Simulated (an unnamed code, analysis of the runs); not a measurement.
# Conductance against length: (C≡C)1 chain with amine ends, between Au (111) faces with adatoms, and longer members, part 3 of 5

How fast does the conductance fall as the molecule grows?

unnamed code; DFT PBE, plane waves, PAW; relaxation of a junction, electrodes held but for their tips (the session's first sound run).

So far, conductance of the junction (G₀): step 3 (transmission between the leads, 82 atoms, molecule oligoyne …) 0.0494.

### Step 5. Relaxation of the scattering region, 84 atoms, molecule oligoyne 2, amine ends, units 2

This step: DFT PBE, plane waves, PAW; relaxation of a junction, electrodes held but for their tips (unnamed code).

System of this step: (C≡C)2 chain with amine ends, between Au (111) faces with adatoms. The cell holds 84 atoms: 74 Au, 2 N, 4 C and 4 H. Its edges and angles: a = 8.825 Å, b = 8.825 Å, c = 30.245 Å, α = 90.0°, β = 90.0°, γ = 60.0°. Electrodes: Au (111) 3x3 face with an adatom; the apex atoms were set 8.965 Å apart; the free molecule is NC#CC#CN. Regions: lower lead, 37 atoms (37 Au); bridge, 10 atoms (2 N, 4 C and 4 H); upper lead, 37 atoms (37 Au). The structure is stacked along c, and the current runs across the ab planes.

The bridge and the electrodes' tips relax, while 72 atoms stay at the lead's spacing, so that the ends still repeat as a lead.

Contents of input.yaml:

```yaml
crystal:
  lattice:
    - [8.8246926292, 0.0, 0.0]
    - [4.4123463146, 7.6424079975, 0.0]
    - [0.0, 0.0, 30.2451334301]
  atoms:
    - { symbol: Au, position: [0.722222222, 0.722222222, 0.0] }
    - { symbol: Au, position: [0.722222222, 0.055555556, 0.0] }
    - { symbol: Au, position: [0.722222222, 0.388888889, 0.0] }
    - { symbol: Au, position: [0.055555556, 0.722222222, 0.0] }
    - { symbol: Au, position: [0.055555556, 0.055555556, 0.0] }
    - { symbol: Au, position: [0.055555556, 0.388888889, 0.0] }
    - { symbol: Au, position: [0.388888889, 0.722222222, 0.0] }
    - { symbol: Au, position: [0.388888889, 0.055555556, 0.0] }
    - { symbol: Au, position: [0.388888889, 0.388888889, 0.0] }
    - { symbol: Au, position: [0.833333333, 0.833333333, 0.079410366] }
    - { symbol: Au, position: [0.833333333, 0.166666667, 0.079410366] }
    - { symbol: Au, position: [0.833333333, 0.5, 0.079410366] }
    - { symbol: Au, position: [0.166666667, 0.833333333, 0.079410366] }
    - { symbol: Au, position: [0.166666667, 0.166666667, 0.079410366] }
    - { symbol: Au, position: [0.166666667, 0.5, 0.079410366] }
    - { symbol: Au, position: [0.5, 0.833333333, 0.079410366] }
    - { symbol: Au, position: [0.5, 0.166666667, 0.079410366] }
    - { symbol: Au, position: [0.5, 0.5, 0.079410366] }
    - { symbol: Au, position: [0.944444444, 0.944444444, 0.158820732] }
    - { symbol: Au, position: [0.944444444, 0.277777778, 0.158820732] }
    - { symbol: Au, position: [0.944444444, 0.611111111, 0.158820732] }
    - { symbol: Au, position: [0.277777778, 0.944444444, 0.158820732] }
    - { symbol: Au, position: [0.277777778, 0.277777778, 0.158820732] }
    - { symbol: Au, position: [0.277777778, 0.611111111, 0.158820732] }
    - { symbol: Au, position: [0.611111111, 0.944444444, 0.158820732] }
    - { symbol: Au, position: [0.611111111, 0.277777778, 0.158820732] }
    - { symbol: Au, position: [0.611111111, 0.611111111, 0.158820732] }
    - { symbol: Au, position: [0.055555556, 0.055555556, 0.238231098] }
    - { symbol: Au, position: [0.055555556, 0.388888889, 0.238231098] }
    - { symbol: Au, position: [0.055555556, 0.722222222, 0.238231098] }
    - { symbol: Au, position: [0.388888889, 0.055555556, 0.238231098] }
    - { symbol: Au, position: [0.388888889, 0.388888889, 0.238231098] }
    - { symbol: Au, position: [0.388888889, 0.722222222, 0.238231098] }
    - { symbol: Au, position: [0.722222222, 0.055555556, 0.238231098] }
    - { symbol: Au, position: [0.722222222, 0.388888889, 0.238231098] }
    - { symbol: Au, position: [0.722222222, 0.722222222, 0.238231098] }
    - { symbol: Au, position: [0.5, 0.5, 0.312082739] }
    - { symbol: "N", position: [0.31251957, 0.500011893, 0.360773544] }
    - { symbol: C, position: [0.392583852, 0.500012207, 0.403196584] }
    - { symbol: C, position: [0.458045479, 0.500012392, 0.437974019] }
    - { symbol: C, position: [0.541940115, 0.500012466, 0.482615653] }
    - { symbol: C, position: [0.607402492, 0.50001229, 0.517393016] }
    - { symbol: "N", position: [0.687468003, 0.500011878, 0.559815913] }
    - { symbol: H, position: [0.19277818, 0.607755912, 0.355899604] }
    - { symbol: H, position: [0.300513193, 0.392272473, 0.355900812] }
    - { symbol: H, position: [0.807213639, 0.392272332, 0.564688666] }
    - { symbol: H, position: [0.699465249, 0.607755961, 0.564689837] }
    - { symbol: Au, position: [0.5, 0.5, 0.608506895] }
    - { symbol: Au, position: [0.277777778, 0.277777778, 0.682358535] }
    - { symbol: Au, position: [0.277777778, 0.611111111, 0.682358535] }
    - { symbol: Au, position: [0.277777778, 0.944444444, 0.682358535] }
    - { symbol: Au, position: [0.611111111, 0.277777778, 0.682358535] }
    - { symbol: Au, position: [0.611111111, 0.611111111, 0.682358535] }
    - { symbol: Au, position: [0.611111111, 0.944444444, 0.682358535] }
    - { symbol: Au, position: [0.944444444, 0.277777778, 0.682358535] }
    - { symbol: Au, position: [0.944444444, 0.611111111, 0.682358535] }
    - { symbol: Au, position: [0.944444444, 0.944444444, 0.682358535] }
    - { symbol: Au, position: [0.388888889, 0.388888889, 0.761768902] }
    - { symbol: Au, position: [0.388888889, 0.722222222, 0.761768902] }
    - { symbol: Au, position: [0.388888889, 0.055555556, 0.761768902] }
    - { symbol: Au, position: [0.722222222, 0.388888889, 0.761768902] }
    - { symbol: Au, position: [0.722222222, 0.722222222, 0.761768902] }
    - { symbol: Au, position: [0.722222222, 0.055555556, 0.761768902] }
    - { symbol: Au, position: [0.055555556, 0.388888889, 0.761768902] }
    - { symbol: Au, position: [0.055555556, 0.722222222, 0.761768902] }
    - { symbol: Au, position: [0.055555556, 0.055555556, 0.761768902] }
    - { symbol: Au, position: [0.5, 0.5, 0.841179268] }
    - { symbol: Au, position: [0.5, 0.833333333, 0.841179268] }
    - { symbol: Au, position: [0.5, 0.166666667, 0.841179268] }
    - { symbol: Au, position: [0.833333333, 0.5, 0.841179268] }
    - { symbol: Au, position: [0.833333333, 0.833333333, 0.841179268] }
    - { symbol: Au, position: [0.833333333, 0.166666667, 0.841179268] }
    - { symbol: Au, position: [0.166666667, 0.5, 0.841179268] }
    - { symbol: Au, position: [0.166666667, 0.833333333, 0.841179268] }
    - { symbol: Au, position: [0.166666667, 0.166666667, 0.841179268] }
    - { symbol: Au, position: [0.611111111, 0.611111111, 0.920589634] }
    - { symbol: Au, position: [0.611111111, 0.944444444, 0.920589634] }
    - { symbol: Au, position: [0.611111111, 0.277777778, 0.920589634] }
    - { symbol: Au, position: [0.944444444, 0.611111111, 0.920589634] }
    - { symbol: Au, position: [0.944444444, 0.944444444, 0.920589634] }
    - { symbol: Au, position: [0.944444444, 0.277777778, 0.920589634] }
    - { symbol: Au, position: [0.277777778, 0.611111111, 0.920589634] }
    - { symbol: Au, position: [0.277777778, 0.944444444, 0.920589634] }
    - { symbol: Au, position: [0.277777778, 0.277777778, 0.920589634] }
kpoints:
  mp_grid: { grid: [2, 2, 1] }
scf:
  occupations: { method: fermi_dirac, width: 0.1 }
hamiltonian:
  xc: pbe
relax:
  constraints:
    - { sites: [0, 1, 2, 3, 4, 5, 6, 7, 8, 9, 10, 11, 12, 13, 14, 15, 16, 17, 18, 19, 20, 21, 22, 23, 24, 25, 26, 27, 28, 29, 30, 31, 32, 33, 34, 35, 48, 49, 50, 51, 52, 53, 54, 55, 56, 57, 58, 59, 60, 61, 62, 63, 64, 65, 66, 67, 68, 69, 70, 71, 72, 73, 74, 75, 76, 77, 78, 79, 80, 81, 82, 83] }
  f_tol: 0.05
  max_steps: 35
```

Started as:

```sh
dft run input.yaml --threads 16 --pin off --max-ram 61440MiB --backend cuda --events-out ev --progress --plain --runs-dir out --max-vram 78GiB
```

Numbers of over 12 decimals in the logs are rounded to 6 here.

What it wrote:

```text
Warning: at least one further symmetry operation maps every atom of the structure, as the run holds it, onto an atom to within 3.22e-5 (fractional), and is not used: no operation is sought that the atoms, as the run holds them, miss by more than 2.00e-5, twice crystal.symmetry.tolerance (1.0e-5). The run uses 1 unitary operations. The run imposes no operation that its atoms and lattice do not hold. Figures that only  [...]
[...]
Crystal: 84 atoms, lattice volume = 2039.789 Å³
[...]
- { symbol: C, position: [0.630088, 0.440222, 0.513607] }
    - { symbol: N, position: [0.699272, 0.407886, 0.555074] }
    - { symbol: H, position: [0.223569, 0.722281, 0.358154] }
    - { symbol: H, position: [0.232982, 0.528875, 0.358069] }
    - { symbol: H, position: [0.776224, 0.277705, 0.562382] }
    - { symbol: H, position: [0.766937, 0.471026, 0.562478] }
[...]
- { symbol: Au, position: [0.944444, 0.277777778, 0.920589634] }
    - { symbol: Au, position: [0.277778, 0.611111111, 0.920589634] }
    - { symbol: Au, position: [0.277778, 0.944444, 0.920589634] }
    - { symbol: Au, position: [0.277778, 0.277777778, 0.920589634] }
```

Wall time 32 s (1 × NVIDIA GB200 with 16 threads of Arm Neoverse V2, shared host); peak memory 1.8 GiB.

Step by step:

| step | energy less that of the first step (eV) | largest force component (eV/Å) |
| --- | --- | --- |
| 1 | 0.0000 | 5.6062 |
| 2 | -1.0065 | 2.2968 |
| 3 | -1.2190 | 1.1954 |
| 4 | -1.2689 | 0.9550 |
| 5 | -1.2816 | 0.2474 |
| 6 | -1.2887 | 0.1091 |
| 7 | -1.2939 | 0.1959 |
| 8 | -1.2975 | 0.1286 |
| 9 | -1.2999 | 0.1916 |
| 10 | -1.3046 | 0.1615 |
| 11 | -1.3073 | 0.0397 |
| 12 | -1.3073 | 0.0394 |
| 13 | -1.3096 | 0.0447 |
| 14 | -1.3107 | 0.1143 |
| 15 | -1.3115 | 0.0439 |
| 16 | -1.3115 | 0.0435 |
| 17 | -1.3121 | 0.0144 |

The atoms that moved most (Å):

| atom | dx | dy | dz | length |
| --- | --- | --- | --- | --- |
| H46 | -0.779 | -0.876 | -0.070 | 1.174 |
| H44 | 0.777 | 0.875 | 0.068 | 1.172 |
| H47 | -0.008 | -1.045 | -0.067 | 1.047 |
| H45 | 0.007 | 1.044 | 0.066 | 1.046 |
| N43 | -0.302 | -0.704 | -0.143 | 0.780 |
| N38 | 0.301 | 0.704 | 0.142 | 0.778 |
| C42 | -0.064 | -0.457 | -0.115 | 0.475 |
| C39 | 0.063 | 0.457 | 0.113 | 0.475 |

The largest force component on a free atom ends at 0.014 eV/Å, under the limit of 0.05. The apex atoms end 9.17 Å apart, and their nearest bridge atoms lie at 2.36 Å (Au–N) and 2.36 Å (Au–N).

### Step 6. The open system, 84 atoms, molecule oligoyne 2, amine ends, units 2

This step: DFT PBE, plane waves, PAW; transmission of a junction between electrodes (unnamed code).

The transmission is computed for this geometry in the same way.

input.yaml: that of step 5 with these lines changed.

```diff
@@ -42,14 +42,14 @@
     - { symbol: Au, position: [0.722222222, 0.722222222, 0.238231098] }
-    - { symbol: Au, position: [0.5, 0.5, 0.312082739] }
-    - { symbol: "N", position: [0.31251957, 0.500011893, 0.360773544] }
-    - { symbol: C, position: [0.392583852, 0.500012207, 0.403196584] }
-    - { symbol: C, position: [0.458045479, 0.500012392, 0.437974019] }
-    - { symbol: C, position: [0.541940115, 0.500012466, 0.482615653] }
-    - { symbol: C, position: [0.607402492, 0.50001229, 0.517393016] }
-    - { symbol: "N", position: [0.687468003, 0.500011878, 0.559815913] }
-    - { symbol: H, position: [0.19277818, 0.607755912, 0.355899604] }
-    - { symbol: H, position: [0.300513193, 0.392272473, 0.355900812] }
-    - { symbol: H, position: [0.807213639, 0.392272332, 0.564688666] }
-    - { symbol: H, position: [0.699465249, 0.607755961, 0.564689837] }
-    - { symbol: Au, position: [0.5, 0.5, 0.608506895] }
+    - { symbol: Au, position: [0.5121859205, 0.4933949731, 0.3086677005] }
+    - { symbol: "N", position: [0.3005936818, 0.5920920653, 0.3654605159] }
+    - { symbol: C, position: [0.3698114341, 0.5598017767, 0.4069243307] }
+    - { symbol: C, position: [0.4550837713, 0.5207058477, 0.4409956136] }
+    - { symbol: C, position: [0.5448389653, 0.4793054846, 0.47953114] }
+    - { symbol: C, position: [0.6300883735, 0.4402221573, 0.5136069645] }
+    - { symbol: "N", position: [0.6992720299, 0.4078864879, 0.5550737793] }
+    - { symbol: H, position: [0.2235689015, 0.7222812426, 0.3581535301] }
+    - { symbol: H, position: [0.2329818795, 0.528874885, 0.3580690284] }
+    - { symbol: H, position: [0.7762239422, 0.2777053498, 0.5623824641] }
+    - { symbol: H, position: [0.7669373002, 0.4710258493, 0.5624782137] }
+    - { symbol: Au, position: [0.4878061739, 0.5065748667, 0.611919645] }
     - { symbol: Au, position: [0.277777778, 0.277777778, 0.682358535] }
@@ -91,3 +91,3 @@
 kpoints:
-  mp_grid: { grid: [2, 2, 1] }
+  mp_grid: { grid: [4, 4, 1] }
 scf:
@@ -96,6 +96,7 @@
   xc: pbe
-relax:
-  constraints:
-    - { sites: [0, 1, 2, 3, 4, 5, 6, 7, 8, 9, 10, 11, 12, 13, 14, 15, 16, 17, 18, 19, 20, 21, 22, 23, 24, 25, 26, 27, 28, 29, 30, 31, 32, 33, 34, 35, 48, 49, 50, 51, 52, 53, 54, 55, 56, 57, 58, 59, 60, 61, 62, 63, 64, 65, 66, 67, 68, 69, 70, 71, 72, 73, 74, 75, 76, 77, 78, 79, 80, 81, 82, 83] }
-  f_tol: 0.05
-  max_steps: 35
+output:
+  transmission: { leads: [[75, 0]], e_range: [-0.7, 0.7], de: 0.035, kmesh: [4, 4] }
+  dos: { projected: true, e_range: [-5, 4] }
+  write_potential: true
+  write_density: true
+  volumetric_format: npy
```

What it wrote:

```text
[...]
Crystal: 84 atoms, lattice volume = 2039.789 Å³
Basis set: ecut = 420 eV, 39851 PW (Γ)
Bands: 862, of which v1, the nominal top of the filled ones, is band 718 counted from 1 (717 counted from 0)
Symmetry: 1 space group operations
[...]
k-points: 10 of 16 (time reversal used)
[...]
transmission: 423 of 470 steps passed
[...]
SCF converged after 10 iterations
[...]
--- Transmission ---
  basis      : 595 plane waves across, 47 finite elements along
  points     : 10, standing for a mesh of 4 x 4
  on the GPU : 10 of these points
[...]
filled         : 0.3 meV over the level at which it is neutral
    channels       : 7.687500e0 a spin
[...]
junction   : crystal 0 to crystal 0, -0.50 to 27.34 Å
    transmission   : 3.376942e-2 a spin
[...]
resistance     : 2.5566e-1 Ω µm² beyond half of each lead's own
```

Elapsed: 3.6 min, on 1 × NVIDIA GB200 with 16 threads; peak memory 18 GiB; 28 min of CPU time.

The conductance is 0.0339 G₀. The conductance is 0.69 times that of the last run that gave one. The lead's Hamiltonian steps by 30.1 meV, which the program calls too much for a lead. The largest term of the program's error estimate is 46 %, from the k-mesh.

### Step 7. Landauer integrals, 84 atoms

This step: Landauer integrals over the computed T(E), interpolated linearly between its energies (analysis of the runs above).

The thermopower is 4.90 μV/K. The Lorenz ratio is 1.01, where the Wiedemann-Franz law gives 1. These values rest on a semilocal level alignment and on the mesh across the current. Moving the level by up to 0.1 eV either way gives 0.82 to 6.9 μV/K.

[end of part 3 of 5]

[Logs are printed without paths, hosts, clocks, repeated set-up lines and the standing remarks that a program may print on its own settings, such as how far it seeks lower states.]

[Hosts, paths, dates, database ids (printed as entryN), source tags and the programs' standing remarks are cut or masked in the printed files.]
